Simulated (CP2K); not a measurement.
# Inner-shell spectrum of vinylallene

Wanted: line positions and strengths at the C K edge of vinylallene.

Program: CP2K 2026.2. Level of theory: linear-response TDDFT with core-valence separation, all-electron GAPW. Results are calculated unless marked as measured.

## 1. Set-up

Bond lengths: C1–C2 1.298 Å, C2–C3 1.300 Å, C3–C4 1.441 Å, C4–C5 1.338 Å, C1–H6 1.084 Å, C1–H7 1.084 Å, C3–H8 1.085 Å, C4–H9 1.088 Å, C5–H10 1.085 Å, C5–H11 1.086 Å. Angles: C1–C2–C3 179.9°, C2–C1–H6 120.6°, C2–C1–H7 120.6°, H6–C1–H7 118.7°, C2–C3–C4 121.5°, C2–C3–H8 119.4°, C4–C3–H8 119.1°, C3–C4–C5 123.2°, C3–C4–H9 117.5°, C5–C4–H9 119.3°, C4–C5–H10 122.2°, C4–C5–H11 120.4°, H10–C5–H11 117.3°.

## 2. Relaxing the start structure

The start structure is a rough guess, built from the bonding pattern.

run.inp reads:

```
&GLOBAL
  PROJECT mol
  RUN_TYPE GEO_OPT
  PRINT_LEVEL LOW
  PREFERRED_DIAG_LIBRARY SCALAPACK
&END GLOBAL
&MOTION
  &GEO_OPT
    OPTIMIZER BFGS
    MAX_ITER 60
    MAX_FORCE 6.0E-4
    MAX_DR 6.0E-3
    RMS_DR 3.0E-3
  &END GEO_OPT
&END MOTION
&FORCE_EVAL
  &DFT
    BASIS_SET_FILE_NAME BASIS_MOLOPT_UZH
    POTENTIAL_FILE_NAME POTENTIAL_UZH
    CHARGE 0
    &MGRID
      CUTOFF 320
      REL_CUTOFF 40
    &END MGRID
    &SCF
      EPS_SCF 1.0E-6
      MAX_SCF 60
    &END SCF
    &XC
      &XC_FUNCTIONAL PBE
      &END XC_FUNCTIONAL
    &END XC
  &END DFT
  &SUBSYS
    &CELL
      ABC 13 13 13
      PERIODIC XYZ
    &END CELL
    &TOPOLOGY
      &CENTER_COORDINATES
      &END CENTER_COORDINATES
    &END TOPOLOGY
    &COORD
      C     1.949700    1.444500    0.764700
      C     0.918000    0.663500    0.661300
      C    -0.115400   -0.119000    0.560200
      C    -0.671200   -0.471900   -0.721400
      C    -1.733000   -1.273800   -0.863900
      H     2.953600    1.036200    0.764400
      H     1.823600    2.517800    0.847000
      H    -0.571700   -0.516900    1.461100
      H    -0.193100   -0.058300   -1.607500
      H    -2.245800   -1.711900   -0.013600
      H    -2.114700   -1.510200   -1.852300
    &END COORD
    &KIND C
      BASIS_SET TZV2P-MOLOPT-PBE-GTH-q4
      POTENTIAL GTH-PBE-q4
    &END KIND
    &KIND H
      BASIS_SET TZV2P-MOLOPT-PBE-GTH-q1
      POTENTIAL GTH-PBE-q1
    &END KIND
  &END SUBSYS
&END FORCE_EVAL
```

Command:

```bash
$ OMP_NUM_THREADS=2 cp2k.psmp -i run.inp -o run.out
```

Numbers of over 12 decimals in the logs are rounded to 6 here.

Log:

```text
 [... set-up and first SCF ...]
    18 DIIS/Diag.  0.11E-05    1.0     0.00000084       -31.9208117350 -4.73E-12
  *** SCF run converged in    18 steps ***
  Electronic density on regular grids:        -26.0000000000        0.0000000000
  Core density on regular grids:               25.9999999979       -0.0000000021
  Total charge density on r-space grids:       -0.0000000020
  Total charge density g-space grids:          -0.0000000020
  Overlap energy of the core charge distribution:               6.89833e-06
[...]
Total charge density on r-space grids:       -0.0000000021
  Total charge density g-space grids:          -0.0000000021
  Overlap energy of the core charge distribution:               5.31235e-06
  Self energy of the core charge distribution:                -75.096402
  Core Hamiltonian energy:                                     23.644920
  Hartree energy:                                              30.262652
  Exchange-correlation energy:                                -10.733675
  Total energy:                                               -31.922501
 ENERGY| Total FORCE_EVAL ( QS ) energy [hartree]            -31.922501
```

The job ended after 3 min (2 threads of Arm Neoverse V1, shared host; peak memory 1.1 GiB).

The optimisation converged. Bond lengths (Å): C1–C2 1.308, C2–C3 1.321, C3–C4 1.458, C4–C5 1.345, C–H 1.089 to 1.095.

## 3. C K edge, PBEh(45%), aug-cc-pVDZ

One atom of each bonding pattern is excited: C1 (bonded to C and 2 H), C2 (bonded to 2 C), C3 (bonded to 2 C and H), C4 (bonded to 2 C and H) and C5 (bonded to C and 2 H).

run.inp reads:

```
&GLOBAL
  PROJECT mol
  RUN_TYPE ENERGY
  PRINT_LEVEL LOW
  PREFERRED_DIAG_LIBRARY SCALAPACK
&END GLOBAL
&FORCE_EVAL
  &DFT
    BASIS_SET_FILE_NAME EMSL_BASIS_SETS
    POTENTIAL_FILE_NAME POTENTIAL
    AUTO_BASIS RI_XAS MEDIUM
    CHARGE 0
    &MGRID
      CUTOFF 300
      REL_CUTOFF 50
      NGRIDS 5
    &END MGRID
    &QS
      METHOD GAPW
    &END QS
    &POISSON
      PERIODIC NONE
      PSOLVER WAVELET
    &END POISSON
    &SCF
      SCF_GUESS ATOMIC
      EPS_SCF 1.0E-07
      MAX_SCF 60
    &END SCF
    &XC
      &XC_FUNCTIONAL
        &HYB_GGA_XC_PBEH
          _BETA 0.45
        &END HYB_GGA_XC_PBEH
      &END XC_FUNCTIONAL
      &HF
        FRACTION 0.45
        &MEMORY
          MAX_MEMORY 4800
        &END MEMORY
      &END HF
    &END XC
    &XAS_TDP
      &DONOR_STATES
        DEFINE_EXCITED BY_INDEX
        ATOM_LIST 1 2 3 4 5
        STATE_TYPES 1s 1s 1s 1s 1s
        N_SEARCH 5
        LOCALIZE
      &END DONOR_STATES
      TAMM_DANCOFF T
      N_EXCITED 30
      GRID C 150 200
      &KERNEL
        RI_REGION 3
        &XC_FUNCTIONAL
          &HYB_GGA_XC_PBEH
            _BETA 0.45
          &END HYB_GGA_XC_PBEH
        &END XC_FUNCTIONAL
        &EXACT_EXCHANGE
          FRACTION 0.45
        &END EXACT_EXCHANGE
      &END KERNEL
    &END XAS_TDP
    &LOCALIZE
    &END LOCALIZE
  &END DFT
  &SUBSYS
    &CELL
      ABC 14 14 14
      PERIODIC NONE
    &END CELL
    &TOPOLOGY
      &CENTER_COORDINATES
      &END CENTER_COORDINATES
    &END TOPOLOGY
    &COORD
      C     1.972395    1.475225    0.798561
      C     0.940650    0.682570    0.663763
      C    -0.103350   -0.115713    0.527544
      C    -0.691648   -0.493116   -0.751996
      C    -1.758685   -1.302503   -0.878393
      H     2.993096    1.084690    0.815894
      H     1.851452    2.556719    0.899436
      H    -0.566837   -0.523582    1.432353
      H    -0.217789   -0.077941   -1.644444
      H    -2.254753   -1.731247   -0.006029
      H    -2.164531   -1.555103   -1.856690
    &END COORD
    &KIND C
      BASIS_SET aug-cc-pVDZ
      POTENTIAL ALL
    &END KIND
    &KIND H
      BASIS_SET aug-cc-pVDZ
      POTENTIAL ALL
    &END KIND
  &END SUBSYS
&END FORCE_EVAL
```

Log:

```text
[banner, memory and clock lines left out]
 [... set-up lines ...]
 [... banner ...]
 TOTAL NUMBERS AND MAXIMUM NUMBERS
  Total number of            - Atomic kinds:                                   2
                             - Atoms:                                         11
                             - Shell sets:                                    70
                             - Shells:                                        75
                             - Primitive Cartesian functions:                127
                             - Cartesian basis functions:                    179
                             - Spherical basis functions:                    169
  Maximum angular momentum of the orbital basis functions:                     2
 SCF PARAMETERS         Density guess:                                    ATOMIC
                        max_scf:                                              60
                        max_scf_history:                                       0
                        max_diis:                                              4
                        eps_scf:                                        1.00E-07
                        eps_scf_history:                                0.00E+00
                        eps_diis:                                       1.00E-01
                        eps_eigval:                                     1.00E-05
                        level_shift [a.u.]:                             0.000000
                        Mixing method:                           DIRECT_P_MIXING
                        No outer SCF
 Extrapolation method: initial_guess
 Number of electrons:                                                         36
 Number of occupied orbitals:                                                 18
 Number of molecular orbitals:                                                18
 Number of orbital functions:                                                169
 Number of independent orbital functions:                                    169
 SCF WAVEFUNCTION OPTIMIZATION
  Step     Update method      Time    Convergence         Total energy    Change
     1 P_Mix/Diag. 0.40E+00   10.4     1.35944028      -195.0649721798 -1.95E+02
     2 P_Mix/Diag. 0.40E+00    2.8     0.59867215      -194.4035715933  6.61E-01
     3 P_Mix/Diag. 0.40E+00    2.9     0.36784064      -194.1158157362  2.88E-01
     4 P_Mix/Diag. 0.40E+00    2.9     0.22273925      -193.9858408445  1.30E-01
     5 P_Mix/Diag. 0.40E+00    2.9     0.13384909      -193.9238290983  6.20E-02
     6 P_Mix/Diag. 0.40E+00    2.8     0.07992694      -193.8925607913  3.13E-02
     7 DIIS/Diag.  0.22E-02    2.8     0.09880919      -193.8760133822  1.65E-02
     8 DIIS/Diag.  0.25E-03    2.8     0.00018765      -193.8545362875  2.15E-02
     9 DIIS/Diag.  0.16E-03    2.8     0.00055543      -193.8545364506 -1.63E-07
    10 DIIS/Diag.  0.18E-03    2.8     0.00018847      -193.8545366319 -1.81E-07
    11 DIIS/Diag.  0.29E-04    2.8     0.00005757      -193.8545366816 -4.97E-08
    12 DIIS/Diag.  0.49E-05    2.8     0.00000639      -193.8545366826 -9.82E-10
    13 DIIS/Diag.  0.53E-05    2.8     0.00000538      -193.8545366826 -2.16E-12
    14 DIIS/Diag.  0.51E-06    2.8     0.00000076      -193.8545366826 -2.88E-11
    15 DIIS/Diag.  0.35E-06    2.8     0.00000049      -193.8545366826 -4.55E-13
    16 DIIS/Diag.  0.14E-06    2.8     0.00000011      -193.8545366826 -1.42E-13
    17 DIIS/Diag.  0.63E-07    2.8     0.00000005      -193.8545366826  2.84E-14
  *** SCF run converged in    17 steps ***
  Electronic density on regular grids:        -26.6627857257        9.3372142743
  Core density on regular grids:               36.0000000000       -0.0000000000
  Hard and soft densities (Lebedev):         -203.5973797654     -194.2601651617
  Total Rho_soft + Rho1_hard - Rho1_soft      -36.0000003294
  Total charge density (r-space):              -0.0000003294
  Total Rho_soft + Rho0_soft (g-space):        -0.0000003837
  Overlap energy of the core charge distribution:               2.28078e-05
  Self energy of the core charge distribution:               -154.026577
  Core Hamiltonian energy:                                    -33.986049
  Hartree energy:                                              63.097113
  Exchange-correlation energy:                                 -6.581974
  Hartree-Fock Exchange energy:                               -12.568327
  GAPW| Exc from hard and soft atomic rho1:                    -9.875373
  GAPW| local Eh = 1 center integrals:                        -39.913373
  Total energy:                                              -193.854537
  !===========================================================================!
  !                              XAS TDP                                      !
  !    Starting TDDFPT driven X-rays absorption spectroscopy calculations     !
  !===========================================================================!
  # Create and initialize the XAS_TDP environment
 LOCALIZE| The spread relative to a set of orbitals is computed
 LOCALIZE| Orbitals to be localized: Those with index between          1 and        5
 LOCALIZE| Spread defined by the Berry phase operator
 LOCALIZE| Optimal unitary transformation generated by Jacobi algorithm
[...]
[... set-up lines ...]
  XAS_TDP| Exact Exchange Kernel: Yes
  EXACT_EXCHANGE| Scale: 0.450
  EXACT_EXCHANGE| Potential : Coulomb
  EXACT_EXCHANGE| EPS_SCREENING: 1.0E-08
  XAS_TDP| Overlap matrix occupation:  1.00
  # Localizing core orbitals for better identification
    Spread Functional     sum_in -w_i ln(|z_in|^2)    sum_in w_i(1-|z_in|^2)
                          sum_in w_i(1-|z_in|^2)/n
    Initial Spread (Berry) :                 0.6908367074        0.6898253792
                                             0.1379650758
    Localization by iterative Jacobi rotation
    Localization  for spin   1 converged in      2 iterations
    Spread Functional     sum_in -w_i ln(|z_in|^2)    sum_in w_i(1-|z_in|^2)
                          sum_in w_i(1-|z_in|^2)/n
    Total Spread (Berry) :                   0.4922781236        0.4918227815
                                             0.0983645563
  # Diagonalize localized MOs wrt the KS matrix in the subspace of each excited
    atom for better donor state identification.
  # Assign the relevant subset of the    5  lowest energy MOs to excited atoms
                    Associated    Associated        Distance to   MO spread (Ang^2)
  Spin  MO index    atom index     atom kind    MO center (Ang)   -w_i ln(|z_ij|^2)
     1         1             2             C          6.150E-06           2.757E-02
     1         2             3             C          5.399E-05           2.757E-02
     1         3             4             C          1.839E-05           2.757E-02
     1         4             1             C          5.678E-05           2.757E-02
     1         5             5             C          2.433E-06           2.757E-02
  # Integrating the xc kernel on the atomic grids ...
      Excited atom, natoms in RI_REGION:
                 1                    5
                 2                    8
                 3                    8
                 4                    8
                 5                    7
  # Computing the RI 3-center Coulomb integrals ...
  # Computing the RI 3-center Exchange integrals for batch    1(/   3) of 2 atoms of kind: C
  # Start of calculations for donor state of type 1s for atom   3 of kind C
    The following localized MO(s) have been associated with the donor state(s)
    based on the overlap with the components of a minimal STO basis:
                                             Spin   MO index     overlap(sum)
                                                1          2          0.97813
    The next best overlap for spin 1 is 0.00000 for MO with index    1
    Mulliken population analysis retricted to the associated MO(s) yields:
                                                  Spin  MO index     charge
                                                     1         2      0.976
    Calculations done:
    First singlet XAS excitation energy (eV):                281.723074
  # Start of calculations for donor state of type 1s for atom   4 of kind C
    The following localized MO(s) have been associated with the donor state(s)
    based on the overlap with the components of a minimal STO basis:
                                             Spin   MO index     overlap(sum)
                                                1          3          0.98427
    The next best overlap for spin 1 is 0.00000 for MO with index    1
    Mulliken population analysis retricted to the associated MO(s) yields:
                                                  Spin  MO index     charge
                                                     1         3      0.983
    Calculations done:
    First singlet XAS excitation energy (eV):                281.242346
  # Computing the RI 3-center Exchange integrals for batch    2(/   3) of 1 atoms of kind: C
  # Start of calculations for donor state of type 1s for atom   5 of kind C
    The following localized MO(s) have been associated with the donor state(s)
    based on the overlap with the components of a minimal STO basis:
                                             Spin   MO index     overlap(sum)
                                                1          5          0.98643
    The next best overlap for spin 1 is 0.00000 for MO with index    1
    Mulliken population analysis retricted to the associated MO(s) yields:
                                                  Spin  MO index     charge
                                                     1         5      0.986
    Calculations done:
    First singlet XAS excitation energy (eV):                280.721669
  # Computing the RI 3-center Exchange integrals for batch    3(/   3) of 2 atoms of kind: C
  # Start of calculations for donor state of type 1s for atom   1 of kind C
    The following localized MO(s) have been associated with the donor state(s)
    based on the overlap with the components of a minimal STO basis:
                                             Spin   MO index     overlap(sum)
                                                1          4          0.98621
    The next best overlap for spin 1 is 0.00000 for MO with index    1
    Mulliken population analysis retricted to the associated MO(s) yields:
                                                  Spin  MO index     charge
                                                     1         4      0.985
    Calculations done:
    First singlet XAS excitation energy (eV):                281.621343
  # Start of calculations for donor state of type 1s for atom   2 of kind C
    The following localized MO(s) have been associated with the donor state(s)
    based on the overlap with the components of a minimal STO basis:
                                             Spin   MO index     overlap(sum)
                                                1          1          0.98518
    The next best overlap for spin 1 is 0.00000 for MO with index    1
    Mulliken population analysis retricted to the associated MO(s) yields:
                                                  Spin  MO index     charge
                                                     1         1      0.984
    Calculations done:
    First singlet XAS excitation energy (eV):                281.437374
  !===========================================================================!
  !     End of TDDFPT driven X-rays absorption spectroscopy calculations      !
  !===========================================================================!
 ENERGY| Total FORCE_EVAL ( QS ) energy [hartree]           -193.854537
```

Elapsed: 74 s, on 2 threads; peak memory 1.9 GiB.

169 basis functions. The leading line of an atom is its first one with 35 % of the strongest within 2.5 eV of its lowest line over the strength cut. The first lines with a strength over 0.0015, states within 0.01 eV together:

```
                    atom  energy (eV)  states  strength, one atom
C1 (bonded to C and 2 H)       281.62       1              0.0472
                               283.15       1              0.0021
                               284.30       1              0.0034
                               285.22       1              0.0148
                               285.50       1              0.0033
                               285.54       1              0.0032
                               286.33       1              0.0032
      C2 (bonded to 2 C)       281.44       1              0.0544
                               281.66       1              0.0573
                               287.45       1              0.0018
                               288.54       1              0.0019
                               289.14       1              0.0022
                               289.25       2              0.0038
                               289.82       1              0.0028
C3 (bonded to 2 C and H)       281.72       1              0.0390
                               283.67       1              0.0039
                               284.58       1              0.0131
                               284.87       1              0.0038
                               285.32       1              0.0050
                               285.95       1              0.0020
                               286.63       1              0.0030
C4 (bonded to 2 C and H)       281.24       1              0.0476
                               284.59       1              0.0089
                               284.62       1              0.0092
                               284.79       1              0.0095
                               286.17       1              0.0027
                               286.56       1              0.0045
                               287.01       1              0.0015
C5 (bonded to C and 2 H)       280.72       1              0.0486
                               284.07       1              0.0065
                               284.41       1              0.0155
                               285.27       1              0.0020
                               285.73       1              0.0052
                               285.80       1              0.0033
                               285.88       1              0.0027
```

On this uncorrected scale the thresholds (GW2X ionisation energy less its shift, from the run below) lie at C1 286.3, C2 286.7, C3 286.4, C4 286.3 and C5 285.9 eV; lines above them are discretised continuum.

Broadened with Gaussians of full width 0.5 eV, alike atoms added (oscillator strength per eV; rows of zeros left out):

```
E (eV)    sum     C1     C2     C3
280.25  0.008  0.000  0.000  0.000
280.50  0.053  0.000  0.000  0.000
280.75  0.097  0.000  0.001  0.000
281.00  0.101  0.001  0.013  0.000
281.25  0.205  0.020  0.086  0.006
281.50  0.339  0.075  0.178  0.042
281.75  0.283  0.073  0.132  0.072
282.00  0.083  0.018  0.033  0.031
282.25  0.007  0.001  0.002  0.003
282.75  0.001  0.001  0.000  0.000
283.00  0.003  0.003  0.000  0.000
283.25  0.004  0.003  0.000  0.001
283.50  0.007  0.001  0.000  0.005
283.75  0.011  0.000  0.000  0.007
284.00  0.022  0.002  0.000  0.003
284.25  0.054  0.006  0.000  0.008
284.50  0.094  0.004  0.000  0.024
284.75  0.080  0.003  0.000  0.024
285.00  0.050  0.017  0.000  0.013
285.25  0.054  0.033  0.000  0.011
285.50  0.046  0.024  0.000  0.007
285.75  0.037  0.009  0.001  0.004
286.00  0.035  0.004  0.003  0.005
286.25  0.036  0.007  0.002  0.005
286.50  0.036  0.006  0.001  0.008
286.75  0.046  0.004  0.001  0.013
287.00  0.067  0.012  0.001  0.018
287.25  0.082  0.029  0.003  0.018
287.50  0.084  0.044  0.004  0.011
287.75  0.062  0.032  0.002  0.009
288.00  0.044  0.011  0.002  0.011
288.25  0.038  0.006  0.005  0.008
288.50  0.035  0.003  0.007  0.010
288.75  0.030  0.001  0.007  0.011
289.00  0.030  0.002  0.009  0.013
289.25  0.034  0.001  0.012  0.014
289.50  0.029  0.000  0.008  0.010
289.75  0.033  0.002  0.007  0.010
290.00  0.048  0.013  0.005  0.011
290.25  0.054  0.027  0.002  0.011
290.50  0.044  0.019  0.002  0.015
```

(Continued in part 2 of 3.)

[Banner, clock and machine lines of the logs are left out without a mark of their own.]

[Logs are printed without paths, hosts, clocks, repeated set-up lines and the standing remarks that a program may print on its own settings, such as how far it seeks lower states.]

[Hosts, paths, dates, database ids (printed as entryN), source tags and the programs' standing remarks are cut or masked in the printed files.]
